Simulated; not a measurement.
# InP (honeycomb monolayer): G0W0 under other settings

A base run on InP (honeycomb monolayer), then changed inputs.

Calculated with an electronic-structure code; G0W0 on PBEsol, plane waves, PAW; PAW set soft_1.

In doubt: GW ran without a cut-off Coulomb interaction for the vacuum (step 4), so the values of those runs are not to be relied on.

### Step 1. The starting structure

The cell holds 2 atoms: 1 In and 1 P. Its edges and angles: a = 4.172 Å, b = 4.172 Å, c = 24.200 Å, α = 90.0°, β = 90.0°, γ = 120.0°. Vacuum lies along c.

Coordinates:

```cif
data_structure
_symmetry_space_group_name_H-M 'P 1'
_symmetry_Int_Tables_number 1
_cell_length_a 4.1723
_cell_length_b 4.1723
_cell_length_c 24.2000
_cell_angle_alpha 90.000
_cell_angle_beta 90.000
_cell_angle_gamma 120.000
_cell_volume 364.83
loop_
_atom_site_label
_atom_site_type_symbol
_atom_site_fract_x
_atom_site_fract_y
_atom_site_fract_z
_atom_site_occupancy
In1 In 0.33333 0.66667 0.49010 1
P2 P 0.66667 0.33333 0.50990 1
```

The structure was relaxed with PBEsol. The runs that relaxed it are not among those shown. The Coulomb interaction is cut off across the vacuum.

### Step 2. The base run: 3×3×1 mesh, 328 empty bands, screening to 54 eV, PAW set soft_1 files

G0W0 replaces the xc potential by the self-energy, built once from these orbitals. Only a window of levels is corrected, while the sums run over the empty bands that the input names. This step takes PAW set soft_1 files.

Contents of input.yaml:

```yaml
crystal:
  lattice:
    - [4.1722798442, 0.0, 0.0]
    - [-2.0861399221, 3.6133003367, 0.0]
    - [0.0, 0.0, 24.2]
  atoms:
    - { symbol: In, position: [0.3333333333, 0.6666666667, 0.4901038385] }
    - { symbol: P, position: [0.6666666667, 0.3333333333, 0.5098961615] }
  periodic: [true, true, false]
kpoints:
  mp_grid: { grid: [3, 3, 1] }
hamiltonian:
  xc: pbesol
  pseudopotentials: { kind: paw, paw: { folder: soft_1 }, xc_functional: pbe }
scf:
  occupations: { method: fixed }
gw:
  n_empty_bands: 328
  ecut_chi: 54.0
  qp_bands: [v2, c2]
  qp_kpoints: band_edges
  screening: { model: contour_deformation }
```

The run is started by

```sh
$ dft run input.yaml --threads 8 --pin off --max-ram 17510MiB --backend cpu --events-out ev --progress --plain --runs-dir out
```

Numbers of over 12 decimals in the logs are rounded to 6 here.

The program printed:

```text
Engine: dft, aarch64-unknown-linux-gnu
Pseudopotentials: kind: paw
Pseudopotential: In, paw, valence charge 13, recommended cutoff 420 eV (normal), soft_1/In.paw
Pseudopotential: P, paw, valence charge 5, recommended cutoff 420 eV (normal), soft_1/P.paw
Functional definition: PBEsol
  exchange = pbesol_x
  correlation = pbesol_c
Crystal: 2 atoms, lattice volume = 364.832 Å³
Basis set: ecut = 420 eV, 7035 PW (Γ)
Bands: 13, of which v1, the nominal top of the filled ones, is band 9 counted from 1 (8 counted from 0)
Symmetry: 6 space group operations
Space group: P3m1 (ITA 156), of the structure as read, at distance tolerance 7.1e-5 Å
k-points: 3 of 9 (time reversal used)
Non-local potential: In, projectors of the file, l = 0: 2, l = 1: 2, l = 2: 2, l = 3: 1
Non-local potential: P, projectors of the file, l = 0: 2, l = 1: 2, l = 2: 1
PAW form: soft (Blöchl's): semilocal exchange-correlation on the pseudo side does not see the compensation charge
PAW frozen core: In, regenerated for the run's functional, and the local potential with it (the file was generated under x = pbe(κ = 0.804, μ = 0.219515), c = pbe(β = 0.066725))
PAW frozen core: P, regenerated for the run's functional, and the local potential with it (the file was generated under x = pbe(κ = 0.804, μ = 0.219515), c = pbe(β = 0.066725))
PAW one-centre angular grid: In, 590 points (default); XC on 64 Gauss nodes
PAW one-centre angular grid: P, 110 points (default); XC on 64 Gauss nodes
Initial density: superposition of atomic densities (neutral atoms: chi_scale 0, normalization atom)
Initial wavefunctions: pseudopotential atomic-orbital guess
Functional: x = pbesol(κ = 0.804, μ = 0.123457), c = pbesol(β = 0.046)
SCF iter   1: F=—  HF=-6265.354374 eV  |F-HF|=—  |Δ(HF+E_count)|=         —  Δρ=1.66e-2  dr2=2.48e0  ethr=3.10e-3  ⟨swp⟩=7.7  Hψ=281  notcnv=0  defer=6
preconditioner: auto → none  [insulator: Δε(μ)=1.606 eV  Ē_g=13.754 eV  n_scr=12 (ndim 8)  ℏωp=8.2 eV  f_vac=0.767  ε∞_Penn≈1.4]
SCF iter   2: F=—  HF=-6264.995825 eV  |F-HF|=—  |Δ(HF+E_count)|=   3.59e-1  Δρ=1.08e-2  dr2=1.82e0  ethr=3.10e-3  ⟨swp⟩=4.3  Hψ=123  notcnv=0  defer=4
SCF iter   3: F=—  HF=-6264.704561 eV  |F-HF|=—  |Δ(HF+E_count)|=   2.91e-1  Δρ=5.15e-3  dr2=2.71e-1  ethr=3.10e-3  ⟨swp⟩=4.0  Hψ=137  notcnv=0  defer=6
SCF iter   4: F=—  HF=-6264.656947 eV  |F-HF|=—  |Δ(HF+E_count)|=   4.76e-2  Δρ=2.50e-3  dr2=2.16e-2  ethr=1.51e-3  ⟨swp⟩=3.3  Hψ=62  notcnv=0  defer=5
SCF iter   5: F=—  HF=-6264.655456 eV  |F-HF|=—  |Δ(HF+E_count)|=   1.49e-3  Δρ=4.52e-4  dr2=9.52e-4  ethr=1.20e-4  ⟨swp⟩=3.3  Hψ=104  notcnv=0  defer=6
SCF iter   6: F=—  HF=-6264.655365 eV  |F-HF|=—  |Δ(HF+E_count)|=   9.10e-5  Δρ=1.15e-4  dr2=8.00e-5  ethr=5.29e-6  ⟨swp⟩=2.7  Hψ=88  notcnv=0  defer=6
SCF iter   7: F=—  HF=-6264.655365 eV  |F-HF|=—  |Δ(HF+E_count)|=   4.62e-7  Δρ=2.95e-5  dr2=5.51e-6  ethr=4.45e-7  ⟨swp⟩=3.3  Hψ=72  notcnv=0  defer=6
SCF iter   8: F=—  HF=-6264.655366 eV  |F-HF|=—  |Δ(HF+E_count)|=   9.96e-7  Δρ=7.43e-6  dr2=2.72e-7  ethr=3.06e-8  ⟨swp⟩=2.7  Hψ=69  notcnv=0  defer=6
SCF iter   9: F=-6264.655366 eV  HF=-6264.655366 eV  |F-HF|=2.22e-9  |Δ(HF+E_count)|=   1.33e-7  Δρ=1.17e-6  dr2=4.28e-9  ethr=5.56e-10  ⟨swp⟩=14.0  Hψ=274  notcnv=0
SCF 1 converged in 9 iterations: F = -6264.655366 eV  dr2 = 4.28e-9
[...]
NSCF: frozen V_eff on 3 k-points
G₀W₀ screening: q 1/3
[... further progress lines ...]
NSCF: frozen V_eff on 1 k-points
SCF converged after 9 iterations
Free energy (F): -6264.655366 eV
Harris-Foulkes:  -6264.655366 eV  (|F-HF|=2.22e-9)
Internal energy: -6264.655366 eV  (E = F + TS)
E sigma→0 (E₀):  -6264.655366 eV
Fermi energy:    -5.159297 eV
--- Per-component energies (eV) ---
  E_band       = -263.933367
  E_kinetic    = 286.411769
  E_local      = -11743.686644  (includes V_loc(G=0)·N_el)
  E_nonlocal   = 361.051594
  E_hartree    = 5633.114175
  E_xc         = -212.346787
  E_vxc        = -148.651335  (∫ρ·V_xc dr)
  E_paw        = -4681.443795  (= ΣΔE_a)
  E_vpaw       = -285.287141  (= ΣTr[D̂ρ^β])
  E_aug_tail   = 0.000141  (compensation charges beyond the density's cutoff)
  E_ewald      = 4091.962180
  E_core_change = 0.282000  (= ΣΔE_core)
  E_smearing   = -0.000000  (= −TS)
  E_closure    = 0.000000  (closes the sum)
  Σ components = -6264.655366   (vs F -6264.655366, Δ=0.00e0)
--- Band table (eV) ---
  k-point 0: bands = [... 5 lower, -15.3377, -7.1789, -5.3195, -5.3195, -4.0197, -1.5329, -0.2283, -0.2283]
  k-point 1: bands = [... 5 lower, -14.4519, -9.4642, -6.4270, -6.0425, -2.7875, -1.9640, 0.2397, 1.0374]
  k-point 2: bands = [... 5 lower, -13.6939, -10.4530, -8.1632, -5.1593, -3.0316, 0.2355, 0.3461, 1.7360]
--- G₀W₀: contour deformation, 6 samples at zero and on the imaginary axis and 2 off it, 9 q-points, 328 empty bands' worth ---
  eigenvalues of the whole cell's RPA ε∞ on this k-mesh (on a slab, of 1 + 4πα/V) = 1.1202, 8.0285, 8.0285; static W/v taken at q = 0 is 0.389003
  gw.qp_kpoints: band_edges: 3 of 3 stored k-points solved, in 1 pass; an edge of the gap read off the rows below is read off those points alone
  `?` marks the rows in doubt; gw_qp.tsv's column doubts and the gw_qp event give each row's grounds
    ik  band        ε_KS         Σx   Σc(E_QP)       V_xc       Z   E_QP_lin       E_QP  E_QP is
     0     8     -5.3195   -17.2327     2.0658   -15.0051  0.6600    -5.4831    -5.4814  root
     0     9     -5.3195   -17.2327     2.0658   -15.0051  0.6600    -5.4831    -5.4814  root
     0    10     -4.0197    -9.1046    -3.8710   -13.4869  0.6728    -3.4876    -3.5084  root
     0    11     -1.5329    -3.3548    -2.6248    -6.0338  0.7226    -1.4786    -1.4788  root
     1     8     -6.4270   -16.3189     2.3113   -13.8174  0.6441    -6.6196    -6.6171  root
     1     9     -6.0425   -13.4662     2.0157   -11.1830  0.6335    -6.3159    -6.3099  root
     1    10     -2.7875    -7.9657    -3.8131   -12.1768  0.6660    -2.3773    -2.3895  root
     1    11     -1.9640    -5.8697    -3.6563    -9.7767  0.6704    -1.7058    -1.7134  root
     2     8     -8.1632   -14.9279     2.6725   -12.0603  0.5990    -8.3622    -8.3582  root ?
     2     9     -5.1593   -14.3920     1.8460   -12.3146  0.6436    -5.3944    -5.3905  root
     2    10     -3.0316    -6.2455    -3.5031   -10.0204  0.6775    -2.7544    -2.7599  root
     2    11      0.2355    -3.7150    -3.5609    -7.3489  0.6939     0.3087     0.3085  root
```

Elapsed: 19 s, on 8 threads of Arm Neoverse V1, shared host; peak memory 2.2 GiB; 2.2 min of CPU time.

Numbers from this step:

| Quantity | Value |
| --- | --- |
| bands summed | 337 |
| plane waves in the screening matrix | 347 |
| q-points in the mesh | 9 |
| G0W0 gap on the mesh | 1.882 eV |
| k of the valence top | 0.3333, 0.3333, 0 |
| k of the conduction bottom | 0, 0, 0 |
| starting gap on the mesh | 1.140 eV |
| Z at the valence top | 0.6436 |
| Z at the conduction bottom | 0.6728 |
| least direct G0W0 gap on the computed points | 1.973 eV |

The gap on the mesh goes from 1.14 eV to 1.88 eV, a correction of +0.74 eV. Between the two edge states, bare exchange in place of the xc potential would open the gap by 6.46 eV, and correlation takes back 5.72 eV.

### Step 3. Variant: taller cell

The cell differs from the one that the last finished run ended in (c 24.200 → 36.200 Å).

input.yaml, the sections that differ from step 2:

```yaml
crystal:
  lattice:
    - [4.1722798442, 0.0, 0.0]
    - [-2.0861399221, 3.6133003367, 0.0]
    - [0.0, 0.0, 36.2]
  atoms:
    - { symbol: In, position: [0.3333333333, 0.6666666667, 0.493384334] }
    - { symbol: P, position: [0.6666666667, 0.3333333333, 0.506615666] }
  periodic: [true, true, false]
gw:
  n_empty_bands: 491
  ecut_chi: 54.0
  qp_bands: [v2, c2]
  qp_kpoints: band_edges
  screening: { model: contour_deformation }
# kpoints, hamiltonian, scf: as in step 2
```

The program printed:

```text
[...]
Crystal: 2 atoms, lattice volume = 545.740 Å³
Basis set: ecut = 420 eV, 10519 PW (Γ)
Bands: 13, of which v1, the nominal top of the filled ones, is band 9 counted from 1 (8 counted from 0)
[... 1 set-up line as in the run before ...]
[...]
k-points: 3 of 9 (time reversal used)
[...]
SCF iter   1: F=—  HF=-6265.354446 eV  |F-HF|=—  |Δ(HF+E_count)|=         —  Δρ=1.36e-2  dr2=2.49e0  ethr=3.10e-3  ⟨swp⟩=7.3  Hψ=280  notcnv=0  defer=6
[...]
SCF iter  10: F=-6264.655330 eV  HF=-6264.655330 eV  |F-HF|=1.42e-9  |Δ(HF+E_count)|=   1.04e-8  Δρ=5.46e-7  dr2=2.31e-9  ethr=5.56e-10  ⟨swp⟩=16.0  Hψ=261  notcnv=0
SCF 1 converged in 10 iterations: F = -6264.655330 eV  dr2 = 2.31e-9
[...]
NSCF: frozen V_eff on 3 k-points
G₀W₀ screening: q 1/3
[... further progress lines ...]
[...]
SCF converged after 10 iterations
Free energy (F): -6264.655330 eV
[...]
Internal energy: -6264.655330 eV  (E = F + TS)
E sigma→0 (E₀):  -6264.655330 eV
Fermi energy:    -5.159317 eV
[...]
--- Band table (eV) ---
  k-point 0: bands = [... 5 lower, -15.3377, -7.1790, -5.3195, -5.3195, -4.0197, -1.5330 (-1.5330°), -0.3643, -0.2283]
  k-point 1: bands = [... 5 lower, -14.4519, -9.4642, -6.4269, -6.0425, -2.7875, -1.9640, 0.2383, 0.9090]
  k-point 2: bands = [... 5 lower, -13.6939, -10.4530, -8.1631, -5.1593, -3.0316, 0.2356, 0.3461, 1.7357]
  ° read free of the cell's end (the report's vacuum.weakly_bound_levels)
[...]
bands read: the sum over 500 bands ends inside a degenerate multiplet in 1 slot, whose members it reads at an even weight; the widest, k=0: bands 500 to 501 (counted from 1) at 1/2 each
[...]
0     8     -5.3195   -17.2326     2.0636   -15.0050  0.6600    -5.4853    -5.4835  root
     0     9     -5.3195   -17.2326     2.0636   -15.0050  0.6600    -5.4853    -5.4835  root
     0    10     -4.0197    -9.1046    -3.8733   -13.4870  0.6728    -3.4900    -3.5106  root
     0    11     -1.5330    -3.3523    -2.6241    -6.0292  0.7228    -1.4801    -1.4803  root
     1     8     -6.4269   -16.3189     2.3092   -13.8174  0.6441    -6.6217    -6.6192  root
     1     9     -6.0425   -13.4662     2.0144   -11.1830  0.6336    -6.3174    -6.3113  root
     1    10     -2.7875    -7.9658    -3.8151   -12.1769  0.6661    -2.3795    -2.3915  root
     1    11     -1.9640    -5.8698    -3.6580    -9.7768  0.6705    -1.7077    -1.7150  root
     2     8     -8.1631   -14.9279     2.6707   -12.0603  0.5991    -8.3640    -8.3599  root ?
     2     9     -5.1593   -14.3919     1.8448   -12.3146  0.6437    -5.3957    -5.3918  root
     2    10     -3.0316    -6.2456    -3.5048   -10.0205  0.6775    -2.7562    -2.7616  root
     2    11      0.2356    -3.7151    -3.5624    -7.3490  0.6938     0.3073     0.3071  root
```

Wall time 59 s (8 threads); peak memory 4.8 GiB; 6.9 min of CPU time.

The G0W0 gap on the mesh is 1.881 eV.

Against the base:

| setting | base | variant |
| --- | --- | --- |
| empty bands | 328 | 491 |
| cell height (Å) | 24.2 | 36.2 |

| quantity | variant | base |
| --- | --- | --- |
| starting gap on the mesh | 1.140 | 1.140 |
| G0W0 gap on the mesh | 1.881 | 1.882 |
| least direct G0W0 gap on the computed points | 1.973 | 1.973 |
| Z at the valence top | 0.644 | 0.644 |
| Z at the conduction bottom | 0.673 | 0.673 |

### Step 4. Variant: repeated sheets, Coulomb interaction not cut

The cell differs from the one that the last finished run ended in (c 36.200 → 8.500 Å).

input.yaml, the sections that differ from step 3:

```yaml
crystal:
  lattice:
    - [4.1722798442, 0.0, 0.0]
    - [-2.0861399221, 3.6133003367, 0.0]
    - [0.0, 0.0, 8.5]
  atoms:
    - { symbol: In, position: [0.3333333333, 0.6666666667, 0.4718250461] }
    - { symbol: P, position: [0.6666666667, 0.3333333333, 0.5281749539] }
  periodic: [true, true, true]
gw:
  n_empty_bands: 115
  ecut_chi: 54.0
  qp_bands: [v2, c2]
  qp_kpoints: band_edges
  screening: { model: contour_deformation }
# kpoints, hamiltonian, scf: as in step 3
```

The program printed:

```text
[...]
Crystal: 2 atoms, lattice volume = 128.143 Å³
Basis set: ecut = 420 eV, 2459 PW (Γ)
Bands: 13, of which v1, the nominal top of the filled ones, is band 9 counted from 1 (8 counted from 0)
[... 1 set-up line as in the run before ...]
[...]
k-points: 3 of 9 (time reversal used)
[...]
SCF iter   1: F=—  HF=-6265.352115 eV  |F-HF|=—  |Δ(HF+E_count)|=         —  Δρ=2.83e-2  dr2=2.39e0  ethr=3.10e-3  ⟨swp⟩=6.0  Hψ=243  notcnv=0  defer=4
[...]
SCF iter   9: F=-6264.653425 eV  HF=-6264.653424 eV  |F-HF|=1.54e-7  |Δ(HF+E_count)|=   1.53e-6  Δρ=5.44e-6  dr2=4.07e-8  ethr=5.56e-10  ⟨swp⟩=7.7  Hψ=201  notcnv=0
SCF 1 converged in 9 iterations: F = -6264.653425 eV  dr2 = 4.07e-8
[...]
G₀W₀ screening: q 1/3
[... further progress lines ...]
[...]
SCF converged after 9 iterations
Free energy (F): -6264.653425 eV
[...]
Internal energy: -6264.653425 eV  (E = F + TS)
E sigma→0 (E₀):  -6264.653425 eV
Fermi energy:    -0.514008 eV
[...]
--- Band table (eV) ---
  k-point 0: bands = [... 5 lower, -10.6889, -2.5183, -0.6707, -0.6707, 0.6111, 3.0727, 4.4183, 4.4183]
  k-point 1: bands = [... 5 lower, -9.8022, -4.8157, -1.7783, -1.3900, 1.8603, 2.7103, 4.6888, 6.4586]
  k-point 2: bands = [... 5 lower, -9.0431, -5.8059, -3.5153, -0.5140, 1.6420, 4.9613, 4.9756, 6.3053]
[...]
0     8     -0.6707   -17.2545     2.1530   -15.0033  0.6793    -0.7694    -0.7689  root
     0     9     -0.6707   -17.2545     2.1530   -15.0033  0.6793    -0.7694    -0.7689  root
     0    10      0.6111    -9.0407    -3.8470   -13.3793  0.6931     1.1174     1.1027  root
     0    11      3.0727    -3.0417    -2.9064    -5.9294  0.7363     3.0540     3.0540  root
     1     8     -1.7783   -16.3505     2.4014   -13.8164  0.6607    -1.9122    -1.9110  root
     1     9     -1.3900   -13.6683     2.1955   -11.2148  0.6499    -1.6527    -1.6480  root
     1    10      1.8603    -7.9284    -3.8425   -12.1542  0.6838     2.2516     2.2435  root
     1    11      2.7103    -5.8257    -3.7554    -9.8183  0.6882     2.9532     2.9476  root
     2     8     -3.5153   -14.9720     2.7576   -12.0591  0.6207    -3.6728    -3.6706  root
     2     9     -0.5140   -14.5265     1.9976   -12.3212  0.6612    -0.7242    -0.7217  root
     2    10      1.6420    -6.2091    -3.5941   -10.0676  0.6956     1.9107     1.9064  root
     2    11      4.9613    -3.8153    -3.7408    -7.6062  0.7049     5.0115     5.0113  root
```

Run time: 2 s. Hardware: 8 threads; peak memory 0.51 GiB.

Against the base:

| setting | base | variant |
| --- | --- | --- |
| empty bands | 328 | 115 |
| cell height (Å) | 24.2 | 8.5 |
| Coulomb cut-off | across the vacuum | none |

| quantity | variant | base |
| --- | --- | --- |
| starting gap on the mesh | 1.125 | 1.140 |
| G0W0 gap on the mesh | 1.824 | 1.882 |
| least direct G0W0 gap on the computed points | 1.872 | 1.973 |
| Z at the valence top | 0.661 | 0.644 |
| Z at the conduction bottom | 0.693 | 0.673 |

### Step 5. What came out

- base: 1.88 eV, 19 s
- taller cell: 1.88 eV, 59 s
- repeated sheets, Coulomb interaction not cut: 1.82 eV, 2 s

Taller cell: the gap moves by −0.001 eV and the time by a factor of 3.1. The variant differs from the base in empty bands and cell height together, so the change can't be laid to one of them. Repeated sheets, Coulomb interaction not cut: the gap moves by −0.06 eV and the time by a factor of 0.11; such settings are too crude to quote. The variant differs from the base in empty bands, cell height and Coulomb cut-off together, so the change can't be laid to one of them. All runs here use a coarse mesh and modest cutoffs; they test settings and are not final values. The mesh in the plane is coarse for a sheet; gap and any exciton binding can still move on denser ones. The many-body steps are scalar-relativistic: spin-orbit coupling is not in them.

[Paths, hosts, dates, memory and timing lines, banners, echoed tables and standing remarks are left out of the program output.]

[Logs are printed without paths, hosts, clocks, repeated set-up lines and the standing remarks that a program may print on its own settings, such as how far it seeks lower states.]

[Runs of the session that timed out or met a known fault of the program may be left out.]

[Cells called generated may have been cut or substituted from an entry of the Crystallography Open Database or the Materials Project.]

[Hosts, paths, dates, database ids (printed as entryN), source tags and the programs' standing remarks are cut or masked in the printed files.]
